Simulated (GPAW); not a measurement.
# Se K ELNES/XANES of Se (Selenium, P3_221) from DFT

What does one-electron theory with a core hole give for the Se K edge of Se (Selenium, P3_221)?

Main program and level: GPAW 26.7.0; X-ray absorption from dipole matrix elements to empty bands, plane-wave PAW LDA.

This is a report of a sequence of runs, with most program output left out.

## (1) The starting structure

The structure is trigonal, space group P3_221 (No. 154). Conventional cell: a = 4.355 Å, b = 4.355 Å, c = 4.949 Å, α = 90.00°, β = 90.00°, γ = 120.00°. Nearest to Se lie 2 Se at 2.32 Å.

As a file:

```xyz
3
Lattice="4.3552 0.0000 0.0000 -2.1776 3.7717 0.0000 0.0000 0.0000 4.9494" Properties=species:S:1:pos:R:3 pbc="T T T"
Se    1.7050    2.9532    2.4747
Se   -0.4725    0.8185    4.1245
Se    0.9451    0.0000    0.8249
```

## (2) Ground state of the crystal

The ground state comes first: it tells whether the system has a gap, which decides how the excited electron is treated.

Input file scf.py:

```python
import numpy as np
from ase import Atoms
from ase.parallel import parprint, paropen
from gpaw import GPAW, PW, FermiDirac, Mixer, MixerDif, setup_paths
from gpaw.test import gen
setup_paths.insert(0, '.')
gen('Se', name='nch1s', xcname='LDA', corehole=(1, 0, 0), write_xml=True)
from gpaw.mpi import world
world.barrier()

atoms = Atoms('Se3',
    cell=[[4.35517, 0, 0],
     [-2.177585, 3.77168786, 0],
     [0, 0, 4.94945]],
    scaled_positions=[[0.783, 0.783, 0.5],
     [0, 0.217, 0.83333333],
     [0.217, 0, 0.16666667]],
    pbc=True)
atoms.calc = calc = GPAW(legacy_gpaw=True, mode=PW(430), xc='LDA', setups={0: 'nch1s'},
    kpts={'size': (7, 7, 5), 'gamma': True}, occupations=FermiDirac(0.05),
    charge=0, mixer=Mixer(0.1, 5, 50), maxiter=150,
    convergence={'density': 0.0001}, txt='scf.txt')
energy = atoms.get_potential_energy() + calc.get_reference_energy()
ef = calc.get_fermi_level()
out = dict(energy=energy, fermi=ef, forces=atoms.get_forces().tolist())
parprint(f'all-electron energy {energy:.4f} eV, Fermi level {ef:.4f} eV')
ev = np.array([[calc.get_eigenvalues(k, s) for k in range(len(calc.get_ibz_k_points()))] for s in range(calc.get_number_of_spins())])
out['homo'], out['lumo'], out['counts'] = ev[ev < ef].max(), ev[ev > ef].min(), sorted(set((ev < ef).sum((0, 2)).tolist()))
out['filled'] = (ev[:, 0] < ef).sum(1).tolist()
import json
with paropen('out.json', 'w') as f:
    json.dump(out, f)
```

Started as:

```console
> OMP_NUM_THREADS=1 mpirun -n 4 gpaw python scf.py
```

The job ended after 15 s (4 MPI ranks of Arm Neoverse V2, shared host; peak memory 0.18 GiB; 61 s of CPU time).

The mesh shows a gap of 1.33 eV, so the hole is first treated in a charged cell, without the excited electron.

## (3) Spectrum without a core hole, Se atom 1

Without a hole the spectrum is the empty density of states of the right symmetry on the absorber, weighted by matrix elements. It needs only the small cell and serves as the baseline. The data set with a hole of occupation 0 only carries the core orbital.

The absorber has 2 Se at 2.32 Å (bent, 105°, site symmetry 2).

Input file xas.py:

```python
import numpy as np
from ase import Atoms
from ase.parallel import parprint, paropen
from gpaw import GPAW, PW, FermiDirac, Mixer, MixerDif, setup_paths
from gpaw.test import gen
setup_paths.insert(0, '.')
gen('Se', name='nch1s', xcname='LDA', corehole=(1, 0, 0), write_xml=True)
from gpaw.mpi import world
world.barrier()

atoms = Atoms('Se3',
    cell=[[4.35517, 0, 0],
     [-2.177585, 3.77168786, 0],
     [0, 0, 4.94945]],
    scaled_positions=[[0.783, 0.783, 0.5],
     [0, 0.217, 0.83333333],
     [0.217, 0, 0.16666667]],
    pbc=True)
atoms.calc = calc = GPAW(legacy_gpaw=True, mode=PW(430), xc='LDA', setups={0: 'nch1s'},
    kpts={'size': (7, 7, 5), 'gamma': True}, occupations=FermiDirac(0.02),
    charge=0, mixer=Mixer(0.1, 5, 50), maxiter=150,
    convergence={'density': 0.0001}, txt='scf.txt')
energy = atoms.get_potential_energy() + calc.get_reference_energy()
ef = calc.get_fermi_level()
out = dict(energy=energy, fermi=ef, forces=atoms.get_forces().tolist())
parprint(f'all-electron energy {energy:.4f} eV, Fermi level {ef:.4f} eV')
ev = np.array([[calc.get_eigenvalues(k, s) for k in range(len(calc.get_ibz_k_points()))] for s in range(calc.get_number_of_spins())])
out['homo'], out['lumo'], out['counts'] = ev[ev < ef].max(), ev[ev > ef].min(), sorted(set((ev < ef).sum((0, 2)).tolist()))
out['filled'] = (ev[:, 0] < ef).sum(1).tolist()

from ase.units import Ha
from gpaw.xas import dipole_matrix_elements
nb = int(calc.get_number_of_electrons() / 2) + 52
top, nb = nb, nb + 8 + nb // 12
nscf = calc.fixed_density(kpts={'size': (5, 5, 4), 'gamma': True}, nbands=nb,
    convergence={'bands': top, 'eigenstates': 1e-5}, maxiter=60, txt='nscf.txt')
cell = atoms.cell.array
ops = [cell.T @ U.T @ np.linalg.inv(cell.T) for U in nscf.wfs.kd.symmetry.op_scc]
filled = [9]  # bands filled in the ground state, by spin
E = np.arange(-25, 34, 0.1)
fwhm = np.interp(E, [4, 25], [2.33, 3.5])
Y, X, zero, highest = 0, 0, 1e9, 1e9
for spin in range(nscf.get_number_of_spins()):
    wfs = nscf.wfs
    A = dipole_matrix_elements(wfs.setups[0])
    eps = np.zeros((wfs.kd.nibzkpts, nb))
    d = np.zeros((3, A.shape[1], wfs.kd.nibzkpts, nb), complex)
    for kpt in wfs.kpt_u:
        if kpt.s == spin and 0 in kpt.P_ani:
            eps[kpt.k] = kpt.eps_n * Ha
            d[:, :, kpt.k] = (kpt.weight * wfs.nspins / 2) ** 0.5 * np.inner(A, kpt.P_ani[0])
    world.sum(eps)
    world.sum(d)
    T = np.einsum('amkn,bmkn->abkn', d, d.conj()).real
    T = sum(np.einsum('ai,ijkn,bj->abkn', R, T, R) for R in ops) / len(ops)
    empty = np.ones_like(eps, bool) & (np.arange(nb) >= filled[spin])
    zero, highest = min(zero, eps[empty].min()), min(highest, eps[:, top - 1].min())
    lines = [(eps, T, empty)] if spin == 0 else lines + [(eps, T, empty)]
for eps, T, empty in lines:
    f = np.einsum('aakn->akn', T).reshape(3, -1)
    x = eps.ravel() - zero
    w = np.interp(x, E, fwhm) / 2.35482
    g = np.exp(-0.5 * ((E[:, None] - x) / w) ** 2) / (w * (2 * np.pi) ** 0.5)
    Y = Y + (f * empty.ravel()) @ g.T
    X = X + (f * ~empty.ravel()) @ g.T
out.update(E=E.round(2).tolist(), xas=Y.tolist(), xes=X.tolist(), zero=zero, valid=highest - zero, nk=len(eps), nb=nb)
for i in range(0, len(E), 10):
    parprint(f'{E[i]:7.2f}', *(f'{v:10.3e}' for v in Y[:, i]))
import json
with paropen('out.json', 'w') as f:
    json.dump(out, f)
```

Started as:

```console
> OMP_NUM_THREADS=1 mpirun -n 4 gpaw python xas.py
```

The job ended after 32 s (4 MPI ranks; peak memory 0.25 GiB).

The Se K spectrum, Se atom 1, no core hole (energy from the lowest empty level; intensity scaled to a mean of 1 over the first 20 eV; polarised curves are means over the symmetry-equivalent atoms):

```tsv
E (eV)	isotropic	ε ⊥ c	ε ∥ c
-2.0	0.05	0.06	0.03
-1.0	0.41	0.45	0.32
0.0	1.47	1.47	1.47
1.0	2.57	2.28	3.16
2.0	2.37	1.93	3.24
3.0	1.22	1.00	1.66
4.0	0.54	0.49	0.65
5.0	0.57	0.53	0.65
6.0	0.72	0.66	0.82
7.0	0.81	0.77	0.89
8.0	0.82	0.82	0.81
9.0	0.79	0.83	0.71
10.0	0.81	0.85	0.73
11.0	0.87	0.91	0.79
12.0	0.89	0.93	0.81
13.0	0.88	0.90	0.85
14.0	0.87	0.87	0.89
15.0	0.86	0.86	0.87
16.0	0.83	0.85	0.81
17.0	0.81	0.82	0.78
18.0	0.79	0.79	0.77
19.0	0.77	0.78	0.76
20.0	0.78	0.79	0.75
21.0	0.80	0.82	0.77
22.0	0.82	0.83	0.80
23.0	0.81	0.81	0.82
24.0	0.80	0.79	0.83
25.0	0.82	0.81	0.84
26.0	0.83	0.83	0.83
27.0	0.83	0.84	0.81
28.0	0.81	0.83	0.77
29.0	0.78	0.80	0.73
30.0	0.75	0.76	0.73
31.0	0.75	0.74	0.76
32.0	0.77	0.75	0.82
```

Main maxima below 30 eV (height): 1.4 eV (2.68), 12.0 eV (0.89) and 26.6 eV (0.83). A K edge sees empty p states on the absorber.

The same matrix elements for filled bands give the Se K emission of Se atom 1 (ground-state approximation; energy from the lowest empty level, largest value 1):

```tsv
E (eV)	emission
-24.00	0.00
-23.25	0.00
-22.50	0.00
-21.75	0.00
-21.00	0.00
-20.25	0.00
-19.50	0.00
-18.75	0.00
-18.00	0.01
-17.25	0.02
-16.50	0.03
-15.75	0.03
-15.00	0.03
-14.25	0.03
-13.50	0.03
-12.75	0.03
-12.00	0.03
-11.25	0.02
-10.50	0.01
-9.75	0.01
-9.00	0.03
-8.25	0.13
-7.50	0.37
-6.75	0.66
-6.00	0.83
-5.25	0.83
-4.50	0.80
-3.75	0.88
-3.00	0.99
-2.25	0.94
-1.50	0.65
-0.75	0.31
0.00	0.10
0.75	0.02
1.50	0.00
2.25	0.00
3.00	0.00
```

Emission maxima: -2.8 eV (1.00).

## (4) Supercell without a hole, the energy reference

The photon energy needs a difference of total energies, so the cell and mesh of the coming hole run are first run without a hole.

scf.py: that of step 2 with these lines changed.

```diff
@@ -10,12 +10,18 @@
 
-atoms = Atoms('Se3',
-    cell=[[4.35517, 0, 0],
-     [-2.177585, 3.77168786, 0],
-     [0, 0, 4.94945]],
-    scaled_positions=[[0.783, 0.783, 0.5],
-     [0, 0.217, 0.83333333],
-     [0.217, 0, 0.16666667]],
+atoms = Atoms('Se9',
+    cell=[[-4.35517, 0, 4.94945],
+     [2.177585, 3.77168786, 4.94945],
+     [-2.177585, 3.77168786, -4.94945]],
+    scaled_positions=[[0.90566667, 0.68866667, 0.09433333],
+     [0.239, 0.022, 0.761],
+     [0.57233333, 0.35533333, 0.42766667],
+     [0.35011111, 0.35011111, 0.86688889],
+     [0.68344444, 0.68344444, 0.53355556],
+     [0.01677778, 0.01677778, 0.20022222],
+     [0.91088889, 0.12788889, 0.87211111],
+     [0.24422222, 0.46122222, 0.53877778],
+     [0.57755556, 0.79455556, 0.20544444]],
     pbc=True)
 atoms.calc = calc = GPAW(legacy_gpaw=True, mode=PW(430), xc='LDA', setups={0: 'nch1s'},
-    kpts={'size': (7, 7, 5), 'gamma': True}, occupations=FermiDirac(0.05),
+    kpts={'size': (3, 3, 3), 'gamma': True}, occupations=FermiDirac(0.02),
     charge=0, mixer=Mixer(0.1, 5, 50), maxiter=150,
```

Started as:

```console
> OMP_NUM_THREADS=1 mpirun -n 4 gpaw python scf.py
```

Run time: 15 s. Hardware: 4 MPI ranks; peak memory 0.23 GiB.

Reference energy: -594191.246 eV with the cores included.

## (5) Spectrum with FCH, Se atom 1

The holes are 6.6 Å apart. In GPAW the data set carries the hole's charge, so charge=0 means a charged cell and charge=-1 a neutral one. The excited electron is left out and a uniform background balances the charge. After the field has converged, empty bands are computed with the density fixed and the dipole matrix elements are summed.

xas.py: that of step 3 with these lines changed.

```diff
@@ -6,3 +6,3 @@
 setup_paths.insert(0, '.')
-gen('Se', name='nch1s', xcname='LDA', corehole=(1, 0, 0), write_xml=True)
+gen('Se', name='fch1s', xcname='LDA', corehole=(1, 0, 1), write_xml=True)
 from gpaw.mpi import world
@@ -10,12 +10,18 @@
 
-atoms = Atoms('Se3',
-    cell=[[4.35517, 0, 0],
-     [-2.177585, 3.77168786, 0],
-     [0, 0, 4.94945]],
-    scaled_positions=[[0.783, 0.783, 0.5],
-     [0, 0.217, 0.83333333],
-     [0.217, 0, 0.16666667]],
+atoms = Atoms('Se9',
+    cell=[[-4.35517, 0, 4.94945],
+     [2.177585, 3.77168786, 4.94945],
+     [-2.177585, 3.77168786, -4.94945]],
+    scaled_positions=[[0.90566667, 0.68866667, 0.09433333],
+     [0.239, 0.022, 0.761],
+     [0.57233333, 0.35533333, 0.42766667],
+     [0.35011111, 0.35011111, 0.86688889],
+     [0.68344444, 0.68344444, 0.53355556],
+     [0.01677778, 0.01677778, 0.20022222],
+     [0.91088889, 0.12788889, 0.87211111],
+     [0.24422222, 0.46122222, 0.53877778],
+     [0.57755556, 0.79455556, 0.20544444]],
     pbc=True)
-atoms.calc = calc = GPAW(legacy_gpaw=True, mode=PW(430), xc='LDA', setups={0: 'nch1s'},
-    kpts={'size': (7, 7, 5), 'gamma': True}, occupations=FermiDirac(0.02),
+atoms.calc = calc = GPAW(legacy_gpaw=True, mode=PW(430), xc='LDA', setups={0: 'fch1s'},
+    kpts={'size': (3, 3, 3), 'gamma': True}, occupations=FermiDirac(0.02),
     charge=0, mixer=Mixer(0.1, 5, 50), maxiter=150,
@@ -32,5 +38,5 @@
 from gpaw.xas import dipole_matrix_elements
-nb = int(calc.get_number_of_electrons() / 2) + 52
+nb = int(calc.get_number_of_electrons() / 2) + 148
 top, nb = nb, nb + 8 + nb // 12
-nscf = calc.fixed_density(kpts={'size': (5, 5, 4), 'gamma': True}, nbands=nb,
+nscf = calc.fixed_density(kpts={'size': (3, 3, 3), 'gamma': True}, nbands=nb,
     convergence={'bands': top, 'eigenstates': 1e-5}, maxiter=60, txt='nscf.txt')
@@ -38,4 +44,4 @@
 ops = [cell.T @ U.T @ np.linalg.inv(cell.T) for U in nscf.wfs.kd.symmetry.op_scc]
-filled = [9]  # bands filled in the ground state, by spin
-E = np.arange(-25, 34, 0.1)
+filled = [27]  # bands filled in the ground state, by spin
+E = np.arange(-6, 34, 0.1)
 fwhm = np.interp(E, [4, 25], [2.33, 3.5])
```

Started as:

```console
> OMP_NUM_THREADS=1 mpirun -n 4 gpaw python xas.py
```

The job ended after 90 s (4 MPI ranks; peak memory 0.35 GiB).

The Se K spectrum, Se atom 1, full core hole (charged cell) (energy from the lowest empty level; intensity scaled to a mean of 1 over the first 20 eV; polarised curves are means over the symmetry-equivalent atoms):

```tsv
E (eV)	isotropic	ε ⊥ c	ε ∥ c
-2.0	0.16	0.17	0.14
-1.5	0.44	0.44	0.43
-1.0	0.96	0.92	1.05
-0.5	1.70	1.52	2.05
0.0	2.40	2.03	3.16
0.5	2.75	2.20	3.86
1.0	2.63	2.03	3.82
1.5	2.13	1.64	3.09
2.0	1.53	1.23	2.13
2.5	1.03	0.89	1.32
3.0	0.67	0.62	0.77
3.5	0.44	0.43	0.47
4.0	0.35	0.34	0.35
4.5	0.37	0.36	0.38
5.0	0.46	0.44	0.50
5.5	0.58	0.55	0.64
6.0	0.70	0.66	0.77
6.5	0.80	0.76	0.87
7.0	0.87	0.85	0.91
7.5	0.91	0.91	0.90
8.0	0.91	0.95	0.85
8.5	0.89	0.95	0.78
9.0	0.87	0.94	0.74
9.5	0.86	0.93	0.73
10.0	0.87	0.93	0.76
10.5	0.90	0.95	0.80
11.0	0.94	0.99	0.84
11.5	0.97	1.03	0.87
12.0	1.01	1.05	0.91
12.5	1.02	1.06	0.95
13.0	1.03	1.05	0.99
13.5	1.02	1.02	1.02
14.0	1.00	0.98	1.02
14.5	0.96	0.95	0.99
15.0	0.93	0.92	0.96
15.5	0.91	0.90	0.92
16.0	0.89	0.89	0.88
16.5	0.88	0.90	0.85
17.0	0.89	0.91	0.84
17.5	0.90	0.92	0.84
18.0	0.91	0.94	0.85
18.5	0.92	0.95	0.86
19.0	0.93	0.95	0.88
19.5	0.93	0.95	0.89
20.0	0.92	0.93	0.90
20.5	0.91	0.91	0.91
21.0	0.90	0.89	0.92
21.5	0.90	0.88	0.93
22.0	0.90	0.88	0.94
22.5	0.91	0.90	0.94
23.0	0.93	0.92	0.94
23.5	0.94	0.95	0.93
24.0	0.95	0.97	0.92
24.5	0.96	0.98	0.91
25.0	0.96	0.97	0.92
25.5	0.96	0.97	0.93
26.0	0.96	0.96	0.96
26.5	0.97	0.96	0.98
27.0	0.97	0.96	0.99
27.5	0.96	0.95	0.98
28.0	0.94	0.94	0.96
28.5	0.92	0.92	0.92
29.0	0.89	0.90	0.88
29.5	0.87	0.88	0.85
30.0	0.86	0.88	0.83
30.5	0.86	0.87	0.83
31.0	0.87	0.88	0.83
31.5	0.88	0.89	0.85
32.0	0.89	0.90	0.87
```

Main maxima below 30 eV (height): 0.6 eV (2.77), 13.0 eV (1.03) and 26.8 eV (0.97). 

## (6) Excitation energy, Se atom 1

With the excited electron kept in the cell the system stays neutral, and the energy difference is an excitation energy by itself. In a small cell that electron takes up a good share of the lowest empty band, or all of one, which shifts the value from the true onset.

Changed against the first core-hole run: core hole to XCH, with the smearing that suits a partly filled band.

scf.py: that of step 4 with these lines changed.

```diff
@@ -6,3 +6,3 @@
 setup_paths.insert(0, '.')
-gen('Se', name='nch1s', xcname='LDA', corehole=(1, 0, 0), write_xml=True)
+gen('Se', name='fch1s', xcname='LDA', corehole=(1, 0, 1), write_xml=True)
 from gpaw.mpi import world
@@ -24,5 +24,5 @@
     pbc=True)
-atoms.calc = calc = GPAW(legacy_gpaw=True, mode=PW(430), xc='LDA', setups={0: 'nch1s'},
-    kpts={'size': (3, 3, 3), 'gamma': True}, occupations=FermiDirac(0.02),
-    charge=0, mixer=Mixer(0.1, 5, 50), maxiter=150,
+atoms.calc = calc = GPAW(legacy_gpaw=True, mode=PW(430), xc='LDA', setups={0: 'fch1s'},
+    kpts={'size': (3, 3, 3), 'gamma': True}, occupations=FermiDirac(0.04),
+    charge=-1, mixer=Mixer(0.1, 5, 50), maxiter=150,
     convergence={'density': 0.0001}, txt='scf.txt')
```

Started as:

```console
> OMP_NUM_THREADS=1 mpirun -n 4 gpaw python scf.py
```

The job ended after 13 s (4 MPI ranks; peak memory 0.23 GiB; 53 s of CPU time).

## (7) Cell without a hole, the energy reference

The cell and mesh change for the next run, so it gets a reference energy of its own.

Input file scf.py:

```python
import numpy as np
from ase import Atoms
from ase.parallel import parprint, paropen
from gpaw import GPAW, PW, FermiDirac, Mixer, MixerDif, setup_paths
from gpaw.test import gen
setup_paths.insert(0, '.')
gen('Se', name='nch1s', xcname='LDA', corehole=(1, 0, 0), write_xml=True)
from gpaw.mpi import world
world.barrier()

atoms = Atoms('Se3',
    cell=[[4.35517, 0, 0],
     [-2.177585, 3.77168786, 0],
     [0, 0, 4.94945]],
    scaled_positions=[[0.783, 0.783, 0.5],
     [0, 0.217, 0.83333333],
     [0.217, 0, 0.16666667]],
    pbc=True)
atoms.calc = calc = GPAW(legacy_gpaw=True, mode=PW(430), xc='LDA', setups={0: 'nch1s'},
    kpts={'size': (5, 5, 4), 'gamma': True}, occupations=FermiDirac(0.02),
    charge=0, mixer=Mixer(0.1, 5, 50), maxiter=150,
    convergence={'density': 0.0001}, txt='scf.txt')
energy = atoms.get_potential_energy() + calc.get_reference_energy()
ef = calc.get_fermi_level()
out = dict(energy=energy, fermi=ef, forces=atoms.get_forces().tolist())
parprint(f'all-electron energy {energy:.4f} eV, Fermi level {ef:.4f} eV')
ev = np.array([[calc.get_eigenvalues(k, s) for k in range(len(calc.get_ibz_k_points()))] for s in range(calc.get_number_of_spins())])
out['homo'], out['lumo'], out['counts'] = ev[ev < ef].max(), ev[ev > ef].min(), sorted(set((ev < ef).sum((0, 2)).tolist()))
out['filled'] = (ev[:, 0] < ef).sum(1).tolist()
import json
with paropen('out.json', 'w') as f:
    json.dump(out, f)
```

It took 7.9 s on 4 MPI ranks; peak memory 0.17 GiB.

(Part 1 of 2 ends here.)

[Logs are printed without paths, hosts, clocks, repeated set-up lines and the standing remarks that a program may print on its own settings, such as how far it seeks lower states.]

[Hosts, paths, dates, database ids (printed as entryN), source tags and the programs' standing remarks are cut or masked in the printed files.]

[Lists of maxima count a maximum above −3 eV only where it reaches 4 % of the highest in the window and stands out from its surroundings by 2 % of it (1.5 % where it reaches 55 %); shoulders and weaker maxima are passed over, and of the rest the first, up to two pre-edge ones and the few strongest are named.]
